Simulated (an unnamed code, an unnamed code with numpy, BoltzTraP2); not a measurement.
# Band extrema and thermoelectric coefficients of RbLiH2 (invented, alpha-NaFeO2 type), part 2 of 2

How do electrons and holes move in RbLiH2 (invented, alpha-NaFeO2 type)? Find the band edges, their curvature and the transport coefficients against doping.

unnamed code; DFT PBEsol, scalar-relativistic, plane waves, PAW.

So far. Step 6 (Band mesh and path): On this path the gap is indirect, 2.48 eV, with the valence top at L and the conduction bottom at F. The least direct gap is 2.62 eV. Step 9 (Curvature at the band edges): The refined gap is 2.478 eV, 26 meV under the value on the ground-state mesh, which misses an extremum.

**10. Boltzmann transport at constant relaxation time**

Boltzmann transport with one relaxation time: doping only moves the chemical potential, and τ drops out of the Seebeck and Hall coefficients.

This step: DFT PBEsol, scalar-relativistic, plane waves, PAW (unnamed code with numpy post-processing).

Numbers from this step:

| Quantity | Value |
| --- | --- |
| hole density-of-states mass at 300 K | 3.69 m_e, all valleys |
| electron density-of-states mass at 300 K | 2.07 m_e, all valleys; rough where light |
| gap used | 2.478 eV |

Rigid bands, constant relaxation time; rows that the mesh does not resolve are left out; y agrees with x. Transport, by row, the first 40 of 48 rows:

| T (K) | doping (cm^-3, + holes) | mu - E_VBM (eV) | S x (uV/K) | S z (uV/K) | sigma/tau x (1/(Ω m s)) | sigma/tau z (1/(Ω m s)) | kappa_e/tau x (W/(m K s)) | kappa_e/tau z (W/(m K s)) | S² sigma/tau x (W/(m K² s)) | S² sigma/tau z (W/(m K² s)) | R_H, B along z (cm³/C) | Lorenz number (1e-8 V²/K²) | conductivity mass (m_e) | minority/majority carriers | mean S with tau ~ 1/DOS (uV/K) |
| --- | --- | --- | --- | --- | --- | --- | --- | --- | --- | --- | --- | --- | --- | --- | --- |
| 300 | -1.00e21 | 2.635 | -69.7 | -56.6 | 5.82e19 | 1.31e19 | 3.85e14 | 8.71e13 | 2.83e11 | 4.22e10 | -0.00618 | 2.21 | 0.653 | 9.50e-46 | -51.8 |
| 300 | -3.00e20 | 2.546 | -131.5 | -118 | 1.77e19 | 4.73e18 | 1.14e14 | 2.77e13 | 3.05e11 | 6.58e10 | -0.0207 | 2.13 | 0.633 | 1.00e-43 | -88.3 |
| 300 | -1.00e20 | 2.497 | -206.6 | -197.2 | 5.93e18 | 1.66e18 | 3.63e13 | 8.99e12 | 2.53e11 | 6.44e10 | -0.0621 | 2.01 | 0.625 | 2.00e-42 | -157.3 |
| 300 | -3.00e19 | 2.458 | -302.4 | -295.2 | 1.79e18 | 5.02e17 | 1.06e13 | 2.64e12 | 1.63e11 | 4.38e10 | -0.207 | 1.95 | 0.623 | 3.10e-41 | -249.8 |
| 300 | -1.00e19 | 2.427 | -394.7 | -388.1 | 5.96e17 | 1.68e17 | 3.51e12 | 8.73e11 | 9.28e10 | 2.53e10 | -0.622 | 1.93 | 0.622 | 3.00e-40 | -340.8 |
| 300 | -3.00e18 | 2.395 | -497.6 | -491.2 | 1.79e17 | 5.04e16 | 1.05e12 | 2.61e11 | 4.43e10 | 1.22e10 | -2.07 | 1.93 | 0.621 | 3.50e-39 | -443.2 |
| 300 | -1.00e18 | 2.366 | -592 | -585.7 | 5.96e16 | 1.68e16 | 3.49e11 | 8.70e10 | 2.09e10 | 5.76e9 | -6.22 | 1.92 | 0.621 | 3.20e-38 | -537.5 |
| 300 | -1.00e17 | 2.307 | -790.3 | -784.1 | 5.96e15 | 1.68e15 | 3.49e10 | 8.69e9 | 3.72e9 | 1.03e9 | -62.2 | 1.92 | 0.621 | 3.20e-36 | -735.8 |
| 300 | 1.00e17 | 0.1934 | 842.6 | 840.1 | 2.56e15 | 4.08e15 | 1.35e10 | 2.07e10 | 1.82e9 | 2.88e9 | 42.8 | 1.72 | 0.918 | 3.20e-36 | 805.4 |
| 300 | 1.00e18 | 0.1339 | 644.2 | 641.7 | 2.56e16 | 4.08e16 | 1.35e11 | 2.07e11 | 1.06e10 | 1.68e10 | 4.28 | 1.73 | 0.918 | 3.20e-38 | 607.1 |
| 300 | 3.00e18 | 0.1053 | 549.6 | 547.1 | 7.69e16 | 1.22e17 | 4.04e11 | 6.22e11 | 2.32e10 | 3.66e10 | 1.43 | 1.73 | 0.918 | 3.50e-39 | 512.5 |
| 300 | 1.00e19 | 0.0738 | 446.1 | 443.6 | 2.56e17 | 4.08e17 | 1.35e12 | 2.08e12 | 5.10e10 | 8.02e10 | 0.428 | 1.73 | 0.919 | 3.10e-40 | 409.1 |
| 300 | 3.00e19 | 0.0442 | 352.2 | 349.7 | 7.68e17 | 1.22e18 | 4.08e12 | 6.27e12 | 9.53e10 | 1.49e11 | 0.142 | 1.75 | 0.92 | 3.30e-41 | 315.4 |
| 300 | 1.00e20 | 0.009 | 251.3 | 248.6 | 2.55e18 | 4.04e18 | 1.39e13 | 2.13e13 | 1.61e11 | 2.50e11 | 0.0425 | 1.79 | 0.925 | 2.50e-42 | 215.3 |
| 300 | 3.00e20 | -0.0311 | 164.8 | 161.6 | 7.56e18 | 1.19e19 | 4.39e13 | 6.69e13 | 2.05e11 | 3.11e11 | 0.014 | 1.91 | 0.938 | 1.80e-43 | 130.5 |
| 300 | 1.00e21 | -0.1012 | 88.2 | 83.6 | 2.44e19 | 3.73e19 | 1.59e14 | 2.37e14 | 1.90e11 | 2.61e11 | 0.0041 | 2.15 | 0.983 | 3.60e-45 | 56.6 |
| 600 | -1.00e21 | 2.624 | -118.8 | -103.8 | 5.76e19 | 1.26e19 | 6.70e14 | 1.45e14 | 8.13e11 | 1.35e11 | -0.00618 | 1.94 | 0.662 | 4.30e-23 | -95.9 |
| 600 | -3.00e20 | 2.514 | -206.3 | -188.1 | 1.75e19 | 4.23e18 | 1.96e14 | 4.37e13 | 7.44e11 | 1.50e11 | -0.0206 | 1.85 | 0.647 | 1.20e-21 | -164.2 |
| 600 | -1.00e20 | 2.443 | -294.4 | -276.5 | 5.85e18 | 1.46e18 | 6.48e13 | 1.45e13 | 5.07e11 | 1.12e11 | -0.062 | 1.82 | 0.642 | 1.40e-20 | -245.9 |
| 600 | -3.00e19 | 2.376 | -395.6 | -377.9 | 1.76e18 | 4.45e17 | 1.93e13 | 4.33e12 | 2.75e11 | 6.36e10 | -0.207 | 1.81 | 0.64 | 1.70e-19 | -344.7 |
| 600 | -1.00e19 | 2.317 | -489.5 | -472 | 5.86e17 | 1.49e17 | 6.44e12 | 1.44e12 | 1.41e11 | 3.32e10 | -0.62 | 1.81 | 0.64 | 1.60e-18 | -438 |
| 600 | -3.00e18 | 2.255 | -593 | -575.5 | 1.76e17 | 4.48e16 | 1.93e12 | 4.32e11 | 6.19e10 | 1.48e10 | -2.07 | 1.8 | 0.639 | 1.80e-17 | -541.2 |
| 600 | -1.00e18 | 2.198 | -687.6 | -670.1 | 5.86e16 | 1.49e16 | 6.43e11 | 1.44e11 | 2.77e10 | 6.70e9 | -6.2 | 1.8 | 0.639 | 1.60e-16 | -635.7 |
| 600 | -1.00e17 | 2.079 | -886 | -868.5 | 5.86e15 | 1.49e15 | 6.43e10 | 1.44e10 | 4.60e9 | 1.13e9 | -62 | 1.8 | 0.639 | 1.60e-14 | -834.1 |
| 600 | 1.00e17 | 0.4368 | 929.2 | 922.6 | 2.43e15 | 3.74e15 | 2.55e10 | 3.68e10 | 2.10e9 | 3.18e9 | 41.4 | 1.7 | 0.983 | 1.60e-14 | 882 |
| 600 | 1.00e18 | 0.3177 | 730.8 | 724.2 | 2.43e16 | 3.74e16 | 2.55e11 | 3.68e11 | 1.30e10 | 1.96e10 | 4.14 | 1.7 | 0.983 | 1.60e-16 | 683.6 |
| 600 | 3.00e18 | 0.2608 | 636.2 | 629.6 | 7.30e16 | 1.12e17 | 7.66e11 | 1.10e12 | 2.95e10 | 4.44e10 | 1.38 | 1.7 | 0.983 | 1.80e-17 | 589 |
| 600 | 1.00e19 | 0.1983 | 532.5 | 526 | 2.43e17 | 3.73e17 | 2.55e12 | 3.68e12 | 6.90e10 | 1.03e11 | 0.414 | 1.7 | 0.983 | 1.60e-18 | 485.4 |
| 600 | 3.00e19 | 0.1406 | 438.2 | 431.6 | 7.29e17 | 1.12e18 | 7.68e12 | 1.11e13 | 1.40e11 | 2.08e11 | 0.138 | 1.71 | 0.984 | 1.80e-19 | 391.1 |
| 600 | 1.00e20 | 0.0754 | 335.7 | 329 | 2.42e18 | 3.71e18 | 2.57e13 | 3.71e13 | 2.73e11 | 4.01e11 | 0.0412 | 1.73 | 0.988 | 1.50e-20 | 288.6 |
| 600 | 3.00e20 | 0.0103 | 244.6 | 237.6 | 7.21e18 | 1.10e19 | 7.82e13 | 1.13e14 | 4.31e11 | 6.19e11 | 0.0137 | 1.77 | 1 | 1.40e-21 | 197.6 |
| 600 | 1.00e21 | -0.0799 | 152.9 | 145.3 | 2.33e19 | 3.46e19 | 2.67e14 | 3.82e14 | 5.45e11 | 7.30e11 | 0.00401 | 1.88 | 1.04 | 7.40e-23 | 106 |
| 900 | -1.00e21 | 2.603 | -153.1 | -138.7 | 5.67e19 | 1.19e19 | 9.07e14 | 1.89e14 | 1.33e12 | 2.30e11 | -0.00619 | 1.77 | 0.674 | 2.30e-15 | -129.6 |
| 900 | -3.00e20 | 2.469 | -249.2 | -231.6 | 1.72e19 | 3.88e18 | 2.64e14 | 5.63e13 | 1.07e12 | 2.08e11 | -0.0206 | 1.69 | 0.662 | 4.30e-14 | -213.8 |
| 900 | -1.00e20 | 2.371 | -341.1 | -322.9 | 5.76e18 | 1.33e18 | 8.73e13 | 1.87e13 | 6.70e11 | 1.39e11 | -0.0619 | 1.67 | 0.658 | 4.50e-13 | -301.4 |
| 900 | -3.00e19 | 2.274 | -443.8 | -425.4 | 1.73e18 | 4.03e17 | 2.61e13 | 5.61e12 | 3.41e11 | 7.29e10 | -0.206 | 1.66 | 0.656 | 5.30e-12 | -402.4 |
| 900 | -1.00e19 | 2.187 | -538.1 | -519.7 | 5.77e17 | 1.35e17 | 8.70e12 | 1.87e12 | 1.67e11 | 3.64e10 | -0.619 | 1.66 | 0.656 | 4.80e-11 | -496.3 |
| 900 | -3.00e18 | 2.094 | -641.8 | -623.3 | 1.73e17 | 4.04e16 | 2.61e12 | 5.60e11 | 7.13e10 | 1.57e10 | -2.06 | 1.66 | 0.656 | 5.40e-10 | -599.8 |
| 900 | -1.00e18 | 2.008 | -736.4 | -718 | 5.77e16 | 1.35e16 | 8.70e11 | 1.87e11 | 3.13e10 | 6.95e9 | -6.19 | 1.66 | 0.656 | 4.90e-9 | -694.4 |
| 900 | -1.00e17 | 1.83 | -934.8 | -916.4 | 5.77e15 | 1.35e15 | 8.70e10 | 1.87e10 | 5.04e9 | 1.13e9 | -61.9 | 1.66 | 0.656 | 4.90e-7 | -892.7 |

Mean of the diagonal. Table of Seebeck coefficient by p-type doping:

| p-type doping (cm^-3) | 300 K (μV/K) | 600 K (μV/K) | 900 K (μV/K) |
| --- | --- | --- | --- |
| 1.0e17 | 842 | 927 | 977 |
| 1.0e18 | 643 | 729 | 778 |
| 3.0e18 | 549 | 634 | 684 |
| 1.0e19 | 445 | 530 | 580 |
| 3.0e19 | 351 | 436 | 486 |
| 1.0e20 | 250 | 334 | 382 |
| 3.0e20 | 164 | 242 | 290 |
| 1.0e21 | 86.7 | 150 | 192 |

The density of states has structure finer than the step of the table below, so its rows give means over 0.2 eV, whole bins alone (the curve runs from -1.5 to 3.96 eV). Peaks (eV: height): -0.50: 4.76, 3.94: 2.09.

Density of states against energy, zero at the valence-band maximum; means over each step:

| energy (eV) | density of states (states/eV/cell) |
| --- | --- |
| -1.4 | 1.36 |
| -1.2 | 1.24 |
| -1.0 | 1.02 |
| -0.8 | 1.55 |
| -0.6 | 3.52 |
| -0.4 | 2.40 |
| -0.2 | 1.33 |
| 0.0 | 0.293 |
| 0.2 | 0 |
| 0.4 | 0 |
| 0.6 | 0 |
| 0.8 | 0 |
| 1.0 | 0 |
| 1.2 | 0 |
| 1.4 | 0 |
| 1.6 | 0 |
| 1.8 | 0 |
| 2.0 | 0 |
| 2.2 | 0 |
| 2.4 | 0.0150 |
| 2.6 | 0.521 |
| 2.8 | 0.757 |
| 3.0 | 0.859 |
| 3.2 | 0.988 |
| 3.4 | 1.12 |
| 3.6 | 1.34 |
| 3.8 | 1.64 |

Settings: bands on 18×18×18 points, 3243 star functions (5 a point), sums on 120×120×120; no shift of the gap.

The thermal density-of-states mass of electrons, 2.1 mₑ, agrees with 2.0 mₑ from the curvature and the valley count.

**11. The same bands in BoltzTraP2**

BoltzTraP2 reads the same dense bands, as an independent check.

This step: DFT PBEsol, scalar-relativistic, plane waves, PAW; rigid bands, constant relaxation time (BoltzTraP2 26.3.1).

Started as:

```console
> btp2 -vv -n 2 interpolate -m 10 -e -0.12 -E 0.12 boltztrap.boltztrap
> btp2 -vv -n 2 integrate interpolation.bt2 200:900:200
```

The job ended after 5.2 s (2 threads of AMD EPYC 9R45, shared host; peak memory 0.69 GiB).

Resolved: 1.6 or more steps of the interpolation mesh to the thermal or Fermi wavevector, and some 400 points in the thermal shell; interpolated between the rows of .condtens and .halltens to the stated doping; y agrees with x. Transport, by row, the first 40 of 48 rows:

| T (K) | doping (cm^-3, + holes) | mu - E_VBM (eV) | S x (uV/K) | S z (uV/K) | sigma/tau x (1/(Ω m s)) | sigma/tau z (1/(Ω m s)) | kappa_e/tau x (W/(m K s)) | kappa_e/tau z (W/(m K s)) | R_H xyz, B along z (cm³/C) | resolved by the mesh |
| --- | --- | --- | --- | --- | --- | --- | --- | --- | --- | --- |
| 200 | -1.00e21 | 2.637 | -48.6 | -38.7 | 5.84e19 | 1.32e19 | 2.69e14 | 6.20e13 | -0.00617 | yes |
| 200 | -3.00e20 | 2.552 | -93.3 | -83.9 | 1.77e19 | 4.94e18 | 8.01e13 | 2.07e13 | -0.0207 | yes |
| 200 | -1.00e20 | 2.508 | -158.2 | -155.1 | 5.96e18 | 1.72e18 | 2.48e13 | 6.60e12 | -0.0623 | no |
| 200 | -3.00e19 | 2.477 | -248.5 | -248.1 | 1.78e18 | 5.12e17 | 7.12e12 | 1.91e12 | -0.209 | yes |
| 200 | -1.00e19 | 2.455 | -338.7 | -339.2 | 5.93e17 | 1.70e17 | 2.34e12 | 6.29e11 | -0.631 | yes |
| 200 | -1.00e18 | 2.414 | -534.8 | -535.9 | 5.93e16 | 1.69e16 | 2.32e11 | 6.24e10 | -6.32 | yes |
| 200 | 1.00e18 | 0.0801 | 594 | 592.7 | 2.62e16 | 4.22e16 | 9.12e10 | 1.44e11 | 4.32 | yes |
| 200 | 1.00e19 | 0.0398 | 396.3 | 395 | 2.62e17 | 4.22e17 | 9.19e11 | 1.45e12 | 0.432 | yes |
| 200 | 3.00e19 | 0.0194 | 303.2 | 301.9 | 7.83e17 | 1.26e18 | 2.79e12 | 4.40e12 | 0.144 | yes |
| 200 | 1.00e20 | -0.0062 | 204.5 | 203.1 | 2.59e18 | 4.15e18 | 9.62e12 | 1.51e13 | 0.0431 | yes |
| 200 | 3.00e20 | -0.039 | 124 | 121.9 | 7.64e18 | 1.22e19 | 3.10e13 | 4.85e13 | 0.0142 | yes |
| 200 | 1.00e21 | -0.1047 | 60.6 | 57.2 | 2.45e19 | 3.79e19 | 1.12e14 | 1.71e14 | 0.00411 | yes |
| 400 | -1.00e21 | 2.632 | -88.1 | -73.9 | 5.80e19 | 1.29e19 | 4.88e14 | 1.09e14 | -0.00618 | yes |
| 400 | -3.00e20 | 2.537 | -162 | -145.5 | 1.76e19 | 4.55e18 | 1.44e14 | 3.37e13 | -0.0206 | yes |
| 400 | -1.00e20 | 2.482 | -243.5 | -229.5 | 5.90e18 | 1.59e18 | 4.68e13 | 1.10e13 | -0.0621 | yes |
| 400 | -3.00e19 | 2.433 | -342 | -329.4 | 1.77e18 | 4.83e17 | 1.39e13 | 3.27e12 | -0.207 | yes |
| 400 | -1.00e19 | 2.393 | -435.1 | -423 | 5.91e17 | 1.61e17 | 4.60e12 | 1.09e12 | -0.623 | yes |
| 400 | -1.00e18 | 2.313 | -632.7 | -620.9 | 5.91e16 | 1.62e16 | 4.58e11 | 1.08e11 | -6.23 | yes |
| 400 | 1.00e18 | 0.1921 | 679.1 | 674.9 | 2.52e16 | 3.98e16 | 1.79e11 | 2.68e11 | 4.22 | yes |
| 400 | 1.00e19 | 0.1122 | 481 | 476.8 | 2.52e17 | 3.98e17 | 1.79e12 | 2.69e12 | 0.422 | yes |
| 400 | 3.00e19 | 0.0733 | 387 | 382.7 | 7.56e17 | 1.19e18 | 5.41e12 | 8.10e12 | 0.141 | yes |
| 400 | 1.00e20 | 0.0282 | 285.4 | 280.9 | 2.51e18 | 3.94e18 | 1.83e13 | 2.73e13 | 0.0421 | yes |
| 400 | 3.00e20 | -0.02 | 196.7 | 191.8 | 7.45e18 | 1.16e19 | 5.65e13 | 8.42e13 | 0.0139 | yes |
| 400 | 1.00e21 | -0.096 | 112.8 | 106.9 | 2.41e19 | 3.65e19 | 2.00e14 | 2.94e14 | 0.00408 | yes |
| 600 | -1.00e21 | 2.624 | -118.8 | -103.8 | 5.76e19 | 1.26e19 | 6.70e14 | 1.45e14 | -0.00618 | yes |
| 600 | -3.00e20 | 2.514 | -206.3 | -187.9 | 1.75e19 | 4.23e18 | 1.96e14 | 4.38e13 | -0.0206 | yes |
| 600 | -1.00e20 | 2.443 | -294.4 | -276.3 | 5.85e18 | 1.47e18 | 6.47e13 | 1.45e13 | -0.062 | yes |
| 600 | -3.00e19 | 2.376 | -395.6 | -377.8 | 1.76e18 | 4.46e17 | 1.93e13 | 4.33e12 | -0.207 | yes |
| 600 | -1.00e19 | 2.317 | -489.5 | -471.9 | 5.86e17 | 1.49e17 | 6.43e12 | 1.44e12 | -0.621 | yes |
| 600 | -1.00e18 | 2.197 | -687.5 | -669.9 | 5.86e16 | 1.49e16 | 6.41e11 | 1.44e11 | -6.21 | yes |
| 600 | 1.00e18 | 0.3177 | 730.6 | 723.8 | 2.43e16 | 3.74e16 | 2.55e11 | 3.68e11 | 4.14 | yes |
| 600 | 1.00e19 | 0.1983 | 532.4 | 525.6 | 2.43e17 | 3.74e17 | 2.56e12 | 3.69e12 | 0.414 | yes |
| 600 | 3.00e19 | 0.1406 | 438.1 | 431.3 | 7.29e17 | 1.12e18 | 7.69e12 | 1.11e13 | 0.138 | yes |
| 600 | 1.00e20 | 0.0754 | 335.6 | 328.7 | 2.42e18 | 3.71e18 | 2.58e13 | 3.72e13 | 0.0412 | yes |
| 600 | 3.00e20 | 0.0103 | 244.6 | 237.4 | 7.20e18 | 1.10e19 | 7.83e13 | 1.13e14 | 0.0137 | yes |
| 600 | 1.00e21 | -0.0799 | 152.9 | 145.2 | 2.33e19 | 3.46e19 | 2.67e14 | 3.82e14 | 0.00402 | yes |
| 800 | -1.00e21 | 2.611 | -142.9 | -128.2 | 5.70e19 | 1.21e19 | 8.31e14 | 1.75e14 | -0.00619 | yes |
| 800 | -3.00e20 | 2.485 | -236.9 | -218.9 | 1.73e19 | 3.99e18 | 2.42e14 | 5.24e13 | -0.0206 | yes |
| 800 | -1.00e20 | 2.397 | -328 | -309.4 | 5.79e18 | 1.37e18 | 8.01e13 | 1.74e13 | -0.062 | yes |
| 800 | -3.00e19 | 2.309 | -430.4 | -411.7 | 1.74e18 | 4.15e17 | 2.40e13 | 5.21e12 | -0.207 | yes |

Where its mesh resolves the carriers it lies within 1 µV/K of the own sums, in the mean over directions.

**12. Summary of results**

```json
{"gap": "2.478 eV, indirect", "valence-band maximum": "L", "conduction-band minimum": "F", "electron masses (mₑ)": "0.398, 0.478, 4.62", "electron valleys": "3", "hole valleys": "3", "hole masses along [100], from the top branch down (mₑ)": "2.2", "hole masses along [001], from the top branch down (mₑ)": "0.654", "Seebeck coefficient at 300 K, n-type 1e19 cm⁻³ (x, y, z)": "-395, -395, -388 µV/K", "Seebeck coefficient at 300 K, p-type 1e19 cm⁻³ (x, y, z)": "446, 446, 444 µV/K"}
```

In words: RbLiH2 (invented, alpha-NaFeO2 type) has an indirect gap of 2.48 eV at this level, from L to F, with conductivity masses of 0.62 mₑ (from the curvature) for electrons and 0.92 mₑ (thermal average) for holes. The conduction valley is strongly anisotropic: its heaviest mass is 12 times its lightest. A second conduction valley lies only 0.016 eV higher, about kT at 300 K or less and within the error of the functional, so it shares the electrons and the place of the minimum is not settled. At 1e20 cm⁻³ and 300 K the power factor over τ is about equal for electrons and holes. BoltzTraP2 and the finer own interpolation differ by 0 µV/K in the median over 12 shared points, 0 at most. Between 1e17 and 1e18 cm⁻³ the Seebeck coefficient of holes falls by 198 µV/K, the (k/e) ln 10 = 198 µV/K a decade of a non-degenerate gas. Semilocal functionals usually give gaps that are too small, and light masses that are too light along with them. Spin–orbit coupling is left out, which can shift and split bands of the heavier elements. The structure was built on a prototype and is not known to exist; its stability against other structures was not tested. A zone-centre mode is imaginary: this structure is unstable and would distort. An elastic constant combination is negative: this structure is mechanically unstable.

[Launcher and loader lines and one remark on files are left out of these logs.]

[Logs are printed without paths, hosts, clocks, repeated set-up lines and the standing remarks that a program may print on its own settings, such as how far it seeks lower states.]

[Hosts, paths, dates, database ids (printed as entryN), source tags and the programs' standing remarks are cut or masked in the printed files.]
